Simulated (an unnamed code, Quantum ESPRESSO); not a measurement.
# 1T-SnS2, 2 layers, AA stacking: the dipole at a withheld member of a series

**Set-up.** Quantum ESPRESSO 7.5, PBE, GBRV ultrasoft. Cell and atoms are relaxed without a field with a D3(BJ) correction and then held. Sawtooth field with dipole correction, 17 Å of vacuum in the starting cell, Fermi-Dirac smearing of 0.002 Ry; bands along a path at each field. The series steps the field along the normal.

```
field along the normal  dipole (e Å)
                 0 V/Å        −0.000
              0.05 V/Å         0.031
               0.1 V/Å         0.062
               0.2 V/Å         0.124
               0.3 V/Å         0.187
```

**Question.** What is the dipole at 0.4 V/Å?

By hand: The rows at 0.2 V/Å and 0.3 V/Å give a slope of (0.187 − (0.124))/(0.3 − (0.2)) = 0.63, so a straight line gives 0.250 e Å. A parabola through these and the row at 0.1 V/Å gives 0.251 e Å.

**The withheld run.** 0.249 e Å. The line misses by +0.001 and the parabola by +0.002 e Å. Both misses are under 5 % of the step from the nearer row.

**Limits.** Ions are held; semilocal gaps are too small; in strong fields empty levels can belong to the vacuum; one stacking. Members without a usable value, or on the other side of zero field or charge, are not listed.

Measured cost of this study's runs, whether or not they are used above (PBE, SnS2, 6 atoms), all on 4 MPI ranks of Arm Neoverse V2, shared host:

| program | run | k-mesh | cutoff | runs | wall time |
| --- | --- | --- | --- | --- | --- |
| Quantum ESPRESSO's pw.x | SCF | 12×12×1 | 40 Ry | 11 | 1.8 to 3.2 min each |
| Quantum ESPRESSO's pp.x | post-processing | – | – | 11 | 0.94 to 0.96 s each |
| Quantum ESPRESSO's pw.x | bands at fixed density | – | 40 Ry | 11 | 41 to 44 s each |

Each time is that of one step. Some steps read the files of earlier runs, which need not all be listed here.

[Logs are printed without paths, hosts, clocks, repeated set-up lines and the standing remarks that a program may print on its own settings, such as how far it seeks lower states.]
